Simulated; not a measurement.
# How settings change the result for 1T-TiS2 zigzag nanoribbon, bare edges (64 atoms)

Aim: see how far forces and energy of 1T-TiS2 zigzag nanoribbon, bare edges (64 atoms) move when the settings change, and what each change costs. A setting counts as converged where the r.m.s. difference of forces stays under 1 % of the r.m.s. force.

Calculated with an electronic-structure code; Kohn-Sham DFT, PBE, PAW (set soft_2), plane waves.

## (1) Set-up

The cell holds 64 atoms: 24 Ti and 40 S. Cell: a = 13.640 Å, b = 26.766 Å, c = 14.860 Å, α = 90.0°, β = 90.0°, γ = 90.0°. It derives from TiS2 (1T-TiS2). 1T-TiS2 (a = 3.41 Å), rectangular cell with x along the zigzag direction; strip nominally 15 Å wide, 4 periods, 12 Å of vacuum; not relaxed, displaced by a Gaussian of 0.02 Å. Vacuum lies along b and c. The structure repeats along a.

Before any run, some limits are plain. The main run has no spin polarisation, so moments on Ti can't form in it, and no Hubbard term. Only the Γ point is sampled in the main run, in a cell whose periodic width is 14 Å.

## (2) Plane-wave single point

The first run fixes the reference, at a cutoff of 420 eV.

The input, input.yaml:

```yaml
crystal:
  lattice:
    - [13.64, 0.0, 0.0]
    - [0.0, 26.76573, 0.0]
    - [0.0, 0.0, 14.86]
  atoms:
    - { symbol: Ti, position: [0.00036, 0.22472, 0.49998] }
    - { symbol: S, position: [0.00205, 0.29724, 0.59595] }
    - { symbol: S, position: [0.12261, 0.26009, 0.40503] }
    - { symbol: Ti, position: [0.12723, 0.33463, 0.50124] }
    - { symbol: S, position: [0.12726, 0.40856, 0.59628] }
    - { symbol: S, position: [0.00031, 0.37092, 0.40501] }
    - { symbol: Ti, position: [0.99961, 0.44502, 0.49967] }
    - { symbol: S, position: [0.99955, 0.51873, 0.59481] }
    - { symbol: S, position: [0.12473, 0.48185, 0.40304] }
    - { symbol: Ti, position: [0.12667, 0.55579, 0.50025] }
    - { symbol: S, position: [0.12555, 0.62786, 0.59408] }
    - { symbol: S, position: [0.99956, 0.5931, 0.40559] }
    - { symbol: Ti, position: [0.00086, 0.66631, 0.50025] }
    - { symbol: S, position: [0.99808, 0.73896, 0.59695] }
    - { symbol: S, position: [0.12443, 0.702, 0.40657] }
    - { symbol: Ti, position: [0.12512, 0.77639, 0.4994] }
    - { symbol: Ti, position: [0.25035, 0.22503, 0.49976] }
    - { symbol: S, position: [0.24696, 0.29798, 0.59514] }
    - { symbol: S, position: [0.37594, 0.26149, 0.40128] }
    - { symbol: Ti, position: [0.37373, 0.33403, 0.49805] }
    - { symbol: S, position: [0.37628, 0.40806, 0.59597] }
    - { symbol: S, position: [0.24854, 0.37139, 0.40253] }
    - { symbol: Ti, position: [0.25065, 0.44397, 0.49827] }
    - { symbol: S, position: [0.2504, 0.51779, 0.59671] }
    - { symbol: S, position: [0.3739, 0.48236, 0.40455] }
    - { symbol: Ti, position: [0.37407, 0.55642, 0.5001] }
    - { symbol: S, position: [0.37337, 0.62791, 0.59641] }
    - { symbol: S, position: [0.24736, 0.59188, 0.40348] }
    - { symbol: Ti, position: [0.24694, 0.66638, 0.50074] }
    - { symbol: S, position: [0.24888, 0.74028, 0.5951] }
    - { symbol: S, position: [0.37603, 0.70035, 0.40356] }
    - { symbol: Ti, position: [0.37546, 0.77542, 0.49839] }
    - { symbol: Ti, position: [0.50142, 0.22467, 0.50012] }
    - { symbol: S, position: [0.49988, 0.29707, 0.59313] }
    - { symbol: S, position: [0.62727, 0.26138, 0.40339] }
    - { symbol: Ti, position: [0.62453, 0.33544, 0.49925] }
    - { symbol: S, position: [0.62615, 0.40836, 0.59733] }
    - { symbol: S, position: [0.49929, 0.37035, 0.40529] }
    - { symbol: Ti, position: [0.49874, 0.44574, 0.50237] }
    - { symbol: S, position: [0.49953, 0.51834, 0.59869] }
    - { symbol: S, position: [0.62738, 0.48107, 0.40561] }
    - { symbol: Ti, position: [0.62521, 0.55415, 0.50067] }
    - { symbol: S, position: [0.6221, 0.62824, 0.59444] }
    - { symbol: S, position: [0.50017, 0.59135, 0.40464] }
    - { symbol: Ti, position: [0.50053, 0.66586, 0.50149] }
    - { symbol: S, position: [0.50011, 0.74041, 0.5972] }
    - { symbol: S, position: [0.62378, 0.70218, 0.40432] }
    - { symbol: Ti, position: [0.62548, 0.77546, 0.50119] }
    - { symbol: Ti, position: [0.74668, 0.22462, 0.5008] }
    - { symbol: S, position: [0.7507, 0.2988, 0.59762] }
    - { symbol: S, position: [0.87565, 0.26069, 0.40244] }
    - { symbol: Ti, position: [0.87537, 0.33478, 0.50011] }
    - { symbol: S, position: [0.87468, 0.40778, 0.59883] }
    - { symbol: S, position: [0.74805, 0.37173, 0.40488] }
    - { symbol: Ti, position: [0.75016, 0.4447, 0.50036] }
    - { symbol: S, position: [0.74938, 0.5185, 0.5949] }
    - { symbol: S, position: [0.87499, 0.48129, 0.40462] }
    - { symbol: Ti, position: [0.87456, 0.55593, 0.49868] }
    - { symbol: S, position: [0.87524, 0.62958, 0.59683] }
    - { symbol: S, position: [0.75209, 0.59172, 0.407] }
    - { symbol: Ti, position: [0.75062, 0.66568, 0.49967] }
    - { symbol: S, position: [0.74821, 0.7393, 0.59581] }
    - { symbol: S, position: [0.8748, 0.70261, 0.40609] }
    - { symbol: Ti, position: [0.87448, 0.77554, 0.50096] }
kpoints:
  mp_grid: { grid: [1, 1, 1] }
hamiltonian:
  xc: pbe
scf:
  occupations: { method: fermi_dirac, width: 0.025 }
output:
  forces: true
  populations: true
  dos:
    method: { smearing: { sigma: 0.15 } }
    de: 0.1
    projected: { site_lists: { S: [S], Ti: [Ti] } }
  eigenvalues: true
  write_density: true
  write_potential: true
  volumetric_format: npy
  elf: true
```

Launch:

```console
$ dft run input.yaml --threads 8 --pin off --max-ram 15872MiB --backend cpu --events-out ev --progress --plain --runs-dir out
```

Numbers of over 12 decimals in the logs are rounded to 6 here.

Output:

```text
Engine: dft, aarch64-unknown-linux-gnu
Pseudopotentials: kind: paw
Pseudopotential: Ti, paw, valence charge 12, recommended cutoff 420 eV (normal), Ti.paw
Pseudopotential: S, paw, valence charge 6, recommended cutoff 420 eV (normal), S.paw
Functional definition: PBE
  parameter kappa = 0.804
  parameter beta = 0.066725
  exchange = pbe_x(kappa = kappa, mu = beta*pi^2/3)
  correlation = pbe_c(beta = beta)
Crystal: 64 atoms, lattice volume = 5425.157 Å³
Basis set: ecut = 420 eV, 105961 PW (Γ), exchange–correlation on 192×360×200 points (8 copies of the dense FFT grid, shifted against one another)
Bands: 328, of which v1, the nominal top of the filled ones, is band 264 counted from 1 (263 counted from 0)
Symmetry: 1 space group operations
Space group: P1 (ITA 1), of the structure as read, at distance tolerance 1.8e-4 Å
k-points: 1
Non-local potential: Ti, projectors of the file, l = 0: 3, l = 1: 2, l = 2: 3, l = 3: 1
Non-local potential: S, projectors of the file, l = 0: 2, l = 1: 2, l = 2: 2
PAW form: soft (Blöchl's): semilocal exchange-correlation on the pseudo side does not see the compensation charge
PAW one-centre angular grid: Ti, 590 points (default); XC on 64 Gauss nodes
PAW one-centre angular grid: S, 110 points (default); XC on 64 Gauss nodes
Initial density: superposition of atomic densities (neutral atoms: chi_scale 0, normalization atom), corrected by the library's trained network
Initial wavefunctions: pseudopotential atomic-orbital guess
Functional: x = pbe(κ = 0.804, μ = 0.219515), c = pbe(β = 0.066725)
SCF iter   1: F=—  HF=-96137.486009 eV  |F-HF|=—  |Δ(HF+E_count)|=         —  Δρ=5.44e-3  dr2=3.95e0  ethr=1.77e-3  ⟨swp⟩=8.0  Hψ=1464  notcnv=0
preconditioner: auto → LDOS  [insulator: Δε(μ)=0.062 eV  Ē_g=6.038 eV  σ=0.025 eV  W_gap=0.54  n_scr=562 (ndim 8)  ℏωp=9.2 eV  f_vac=0.705  D(μ)=69.96/eV (n_scr^D=332)  ε∞_Penn≈3.3  β→1.0]
SCF iter   2: F=—  HF=-96137.620097 eV  |F-HF|=—  |Δ(HF+E_count)|=   1.34e-1  Δρ=6.04e-3  dr2=2.32e0  ethr=7.48e-4  ⟨swp⟩=3.0  Hψ=420  notcnv=0  defer=30
SCF iter   3: F=—  HF=-96137.371602 eV  |F-HF|=—  |Δ(HF+E_count)|=   2.48e-1  Δρ=1.24e-3  dr2=2.44e-1  ethr=4.40e-4  ⟨swp⟩=2.0  Hψ=368  notcnv=0  defer=30
SCF iter   4: F=—  HF=-96137.373872 eV  |F-HF|=—  |Δ(HF+E_count)|=   2.27e-3  Δρ=5.30e-4  dr2=3.74e-2  ethr=4.63e-5  ⟨swp⟩=2.0  Hψ=338  notcnv=0  defer=31
SCF iter   5: F=—  HF=-96137.373312 eV  |F-HF|=—  |Δ(HF+E_count)|=   5.60e-4  Δρ=1.79e-4  dr2=4.01e-3  ethr=7.08e-6  ⟨swp⟩=2.0  Hψ=459  notcnv=0  defer=31
SCF iter   6: F=—  HF=-96137.373889 eV  |F-HF|=—  |Δ(HF+E_count)|=   5.77e-4  Δρ=8.27e-5  dr2=9.99e-4  ethr=7.59e-7  ⟨swp⟩=2.0  Hψ=334  notcnv=0  defer=31
SCF iter   7: F=—  HF=-96137.374110 eV  |F-HF|=—  |Δ(HF+E_count)|=   2.21e-4  Δρ=4.56e-5  dr2=1.96e-4  ethr=1.89e-7  ⟨swp⟩=2.0  Hψ=311  notcnv=0  defer=31
SCF iter   8: F=—  HF=-96137.374204 eV  |F-HF|=—  |Δ(HF+E_count)|=   9.39e-5  Δρ=1.62e-5  dr2=4.60e-5  ethr=3.72e-8  ⟨swp⟩=2.0  Hψ=431  notcnv=0  defer=31
SCF iter   9: F=—  HF=-96137.374782 eV  |F-HF|=—  |Δ(HF+E_count)|=   5.79e-4  Δρ=9.64e-6  dr2=1.28e-5  ethr=8.72e-9  ⟨swp⟩=2.0  Hψ=370  notcnv=0  defer=31
SCF iter  10: F=—  HF=-96137.374786 eV  |F-HF|=—  |Δ(HF+E_count)|=   3.66e-6  Δρ=4.83e-6  dr2=3.07e-6  ethr=2.43e-9  ⟨swp⟩=2.0  Hψ=310  notcnv=0  defer=31
SCF iter  11: F=—  HF=-96137.374787 eV  |F-HF|=—  |Δ(HF+E_count)|=   1.25e-6  Δρ=2.26e-6  dr2=7.52e-7  ethr=5.82e-10  ⟨swp⟩=2.0  Hψ=395  notcnv=0  defer=31
SCF iter  12: F=—  HF=-96137.374788 eV  |F-HF|=—  |Δ(HF+E_count)|=   3.50e-7  Δρ=1.26e-6  dr2=2.64e-7  ethr=1.42e-10  ⟨swp⟩=2.0  Hψ=309  notcnv=0  defer=31
SCF iter  13: F=-96137.374788 eV  HF=-96137.374788 eV  |F-HF|=3.44e-8  |Δ(HF+E_count)|=   2.00e-7  Δρ=6.76e-7  dr2=8.12e-8  ethr=1.89e-11  ⟨swp⟩=20.0  Hψ=2448  notcnv=0
SCF 1 converged in 13 iterations: F = -96137.374788 eV  dr2 = 8.12e-8
  greatest PAW one-centre occupation: 0.999 electrons in one spin orbital (limit 2), on the Ti atom at site 9 (counted from 0), in its partial waves of l = 0
WARN: The output density's exchange-correlation potential varies sharply where the density is thin. Do not read a vacuum level from v_tot or v_xc, or from such a field of the output density. On a cell that repeats whose density bears no net charge and no dipole along the vacuum's axis use v_es (v_loc + v_h of the components); [...]
SCF converged after 13 iterations
Free energy (F): -96137.374788 eV
Harris-Foulkes:  -96137.374788 eV  (|F-HF|=3.44e-8)
Internal energy: -96137.262594 eV  (E = F + TS)
E sigma→0 (E₀):  -96137.318691 eV
Entropy (-TS):   -0.112193 eV (-1.753 meV/atom)
Fermi energy:    -1.527684 eV
--- Per-component energies (eV) ---
  E_band       = -10207.235448
  E_kinetic    = 10761.725643
  E_local      = -248081.646922  (includes V_loc(G=0)·N_el)
  E_nonlocal   = 1314.281832
  E_hartree    = 118236.612791
  E_xc         = -6210.392175
  E_vxc        = -6404.313057  (∫ρ·V_xc dr)
  E_paw        = -49137.425303  (= ΣΔE_a)
  E_vpaw       = -4270.562801  (= ΣTr[D̂ρ^β])
  E_aug_tail   = 0.003180  (compensation charges beyond the density's cutoff)
  E_ewald      = 76979.578360
  E_smearing   = -0.112193  (= −TS)
  E_closure    = 0.000000  (closes the sum)
  Σ components = -96137.374788   (vs F -96137.374788, Δ=0.00e0)
--- Forces (eV/Å), atoms counted from 1 ---
  atom   1  Ti    -0.15933660     2.62043289    -0.30191042
  atom   2  S     -0.21193458    -1.56783635    -0.07679101
  atom   3  S      0.20917284    -1.34248696     0.42871596
  atom   4  Ti    -0.28898268     1.19103744    -0.32776205
  atom   5  S     -0.13436827    -0.35889347    -0.00704016
  atom   6  S     -0.06387804    -0.20632284    -0.07852749
  atom   7  Ti     0.03624114     0.17394878     0.07014554
  atom   8  S      0.00068670    -0.06678555     0.09614580
  atom   9  S      0.01028676    -0.05564918     0.09564664
  atom  10  Ti    -0.07155748    -0.52838957     0.01934723
  atom  11  S     -0.10433328     0.44246872     0.49892310
  atom  12  S      0.02952400     0.18457546    -0.30373776
  atom  13  Ti    -0.19509405    -1.16089105     0.39032486
  atom  14  S      0.09739850     1.59682684    -0.51136731
[...]
atom  63  S      0.00301332     1.65241160    -0.24269327
  atom  64  Ti     0.05401181    -2.56473053     0.32208134
  max |Σ_I F_I| component: 8.34e-5 eV/Å
--- Band table (eV) ---
  k-point 0: bands = ["-59.3144", "-59.3080", "-59.2990", "-59.2984", [... 312 levels ...], "-0.1587", "-0.1333", "-0.1091", "-0.0602", "-0.0528", "-0.0519", "-0.0007", "0.0120", "0.0244", "0.0680", "0.0832", "0.0993"]
--- Löwdin populations: 64 sites ---
  site symbol       q [e]
     0     Ti     11.3722
     1      S      6.3663
     2      S      6.3258
[...]
63     Ti     11.3886
  spilling = 0.007029 (of n_electrons = 528.000000)
```

Elapsed: 2.3 min, on 8 threads of Arm Neoverse N1, shared host; peak memory 5.2 GiB.

The column dr2 measures how far the density is from self-consistency, as an energy; F and HF (Harris–Foulkes) agree once it is small.

The program notes that the exchange-correlation potential is rough where the density is thin.

The run gave:

| Item | Value |
| --- | --- |
| free energy | -96137.3748 eV |
| free energy per atom | -1502.1465 eV/atom |
| SCF cycles | 13 |
| r.m.s. force component | 0.7715 eV/Å |
| longest force | 2.828 eV/Å |
| Fermi energy | -1.528 eV |
| levels partly filled by over 2 per cent | 8 |
| spilling of the projection | 0.007029 |

The r.m.s. force component of 0.77 eV/Å sets the scale for the differences below.

## (3) Functional revPBE

This functional strengthens the gradient correction of exchange, which tends to weaken binding against PBE.

This step: Kohn-Sham DFT, revPBE, PAW (set soft_2), plane waves.

input.yaml, as its differences from that of step 2:

```diff
@@ -10,3 +10,3 @@
 hamiltonian:
-  xc: pbe
+  xc: revpbe
 scf:
@@ -21,5 +21 @@
   eigenvalues: true
-  write_density: true
-  write_potential: true
-  volumetric_format: npy
-  elf: true
```

Output:

```text
[...]
Crystal: 64 atoms, lattice volume = 5425.157 Å³
Basis set: ecut = 420 eV, 105961 PW (Γ), exchange–correlation on 192×360×200 points (8 copies of the dense FFT grid, shifted against one another)
Bands: 328, of which v1, the nominal top of the filled ones, is band 264 counted from 1 (263 counted from 0)
Symmetry: 1 space group operations
[...]
k-points: 1
[...]
SCF iter   1: F=—  HF=-96313.727179 eV  |F-HF|=—  |Δ(HF+E_count)|=         —  Δρ=5.63e-3  dr2=3.70e0  ethr=1.77e-3  ⟨swp⟩=8.0  Hψ=1463  notcnv=0
[...]
SCF iter  13: F=—  HF=-96313.670820 eV  |F-HF|=—  |Δ(HF+E_count)|=   2.65e-7  Δρ=9.72e-7  dr2=1.19e-7  ethr=1.22e-10  ⟨swp⟩=2.0  Hψ=311  notcnv=0  defer=31
SCF iter  14: F=-96313.670820 eV  HF=-96313.670820 eV  |F-HF|=1.85e-8  |Δ(HF+E_count)|=   2.20e-7  Δρ=5.63e-7  dr2=4.30e-8  ethr=1.89e-11  ⟨swp⟩=14.0  Hψ=1311  notcnv=0
SCF 1 converged in 14 iterations: F = -96313.670820 eV  dr2 = 4.30e-8
[...]
SCF converged after 14 iterations
Free energy (F): -96313.670820 eV
[...]
Internal energy: -96313.560072 eV  (E = F + TS)
E sigma→0 (E₀):  -96313.615446 eV
Entropy (-TS):   -0.110748 eV (-1.730 meV/atom)
Fermi energy:    -1.413244 eV
[...]
Σ components = -96313.670820   (vs F -96313.670820, Δ=0.00e0)
--- Forces (eV/Å), atoms counted from 1 ---
  atom   1  Ti    -0.15161518     2.44112251    -0.22152330
  atom   2  S     -0.21672665    -1.60592438     0.09096154
  atom   3  S      0.20937690    -1.36580460     0.23209358
  atom   4  Ti    -0.29777492     1.18769531    -0.32265369
[...]
atom  64  Ti     0.04896896    -2.38740424     0.24696638
  max |Σ_I F_I| component: 5.74e-5 eV/Å
--- Band table (eV) ---
[...]
--- Löwdin populations: 64 sites ---
  site symbol       q [e]
     0     Ti     11.3575
     1      S      6.3759
     2      S      6.3328
[...]
63     Ti     11.3749
  spilling = 0.007067 (of n_electrons = 528.000000)
```

The job ended after 2.1 min (8 threads; peak memory 5.2 GiB).

Forces differ from the reference by 85 meV/Å r.m.s., 11 % of their size.

## (4) Accuracy low

The program's preset is set to low. The cutoff stays at 420 eV, so this doesn't test the plane-wave basis.

This step: Kohn-Sham DFT, PBE, PAW (set soft_2), plane waves.

input.yaml, as its differences from that of step 3:

```diff
@@ -10,3 +10,3 @@
 hamiltonian:
-  xc: revpbe
+  xc: pbe
 scf:
@@ -15,3 +15,3 @@
   forces: true
-  populations: true
+  populations: intrinsic
   dos:
@@ -21 +21,2 @@
   eigenvalues: true
+accuracy: low
```

Output:

```text
[...]
Crystal: 64 atoms, lattice volume = 5425.157 Å³
Basis set: ecut = 420 eV, 105961 PW (Γ), exchange–correlation on 192×360×200 points (8 copies of the dense FFT grid, shifted against one another)
Bands: 328, of which v1, the nominal top of the filled ones, is band 264 counted from 1 (263 counted from 0)
Symmetry: 1 space group operations
[...]
k-points: 1
[...]
SCF iter   1: F=—  HF=-96137.486009 eV  |F-HF|=—  |Δ(HF+E_count)|=         —  Δρ=5.44e-3  dr2=3.95e0  ethr=1.77e-3  ⟨swp⟩=8.0  Hψ=1464  notcnv=0
[...]
SCF iter  13: F=-96137.374788 eV  HF=-96137.374788 eV  |F-HF|=3.46e-8  |Δ(HF+E_count)|=   2.00e-7  Δρ=6.76e-7  dr2=8.12e-8  ethr=1.89e-11  ⟨swp⟩=14.0  Hψ=1257  notcnv=0
SCF 1 converged in 13 iterations: F = -96137.374788 eV  dr2 = 8.12e-8
[...]
SCF converged after 13 iterations
Free energy (F): -96137.374788 eV
[...]
Internal energy: -96137.262594 eV  (E = F + TS)
E sigma→0 (E₀):  -96137.318691 eV
Entropy (-TS):   -0.112193 eV (-1.753 meV/atom)
Fermi energy:    -1.527684 eV
[...]
--- Forces (eV/Å), atoms counted from 1 ---
  atom   1  Ti    -0.15933668     2.62043365    -0.30190842
  atom   2  S     -0.21193459    -1.56783548    -0.07679044
  atom   3  S      0.20917328    -1.34248598     0.42871608
  atom   4  Ti    -0.28898287     1.19103686    -0.32776148
  atom   5  S     -0.13436821    -0.35889356    -0.00704012
  atom   6  S     -0.06387806    -0.20632262    -0.07852762
  atom   7  Ti     0.03624112     0.17394912     0.07014530
  atom   8  S      0.00068675    -0.06678557     0.09614588
  atom   9  S      0.01028674    -0.05564918     0.09564655
  atom  10  Ti    -0.07155752    -0.52839013     0.01934759
  atom  11  S     -0.10433335     0.44246862     0.49892327
  atom  12  S      0.02952393     0.18457559    -0.30373777
  atom  13  Ti    -0.19509456    -1.16089021     0.39032507
  atom  14  S      0.09739799     1.59682615    -0.51136741
[...]
atom  63  S      0.00301327     1.65241192    -0.24269338
  atom  64  Ti     0.05401095    -2.56472960     0.32207927
  max |Σ_I F_I| component: 8.39e-5 eV/Å
--- Band table (eV) ---
[...]
--- intrinsic populations: 64 sites ---
  site symbol       q [e]
     0     Ti     11.4467
     1      S      6.4263
     2      S      6.3870
[...]
63     Ti     11.4673
  spilling = 0.000000 (of n_electrons = 528.000000)
```

Wall time 1.9 min (8 threads); peak memory 5.2 GiB; 8.8 min of CPU time.

Forces differ from the reference by 0.001 meV/Å r.m.s., 1.0e-4 % of their size. The change had no effect here: energy, forces and cycles are those of the reference.

(Part 1 of 3 ends here.)

[Logs are printed without paths, hosts, clocks, repeated set-up lines and the standing remarks that a program may print on its own settings, such as how far it seeks lower states.]

[Hosts, paths, dates, database ids (printed as entryN), source tags and the programs' standing remarks are cut or masked in the printed files.]
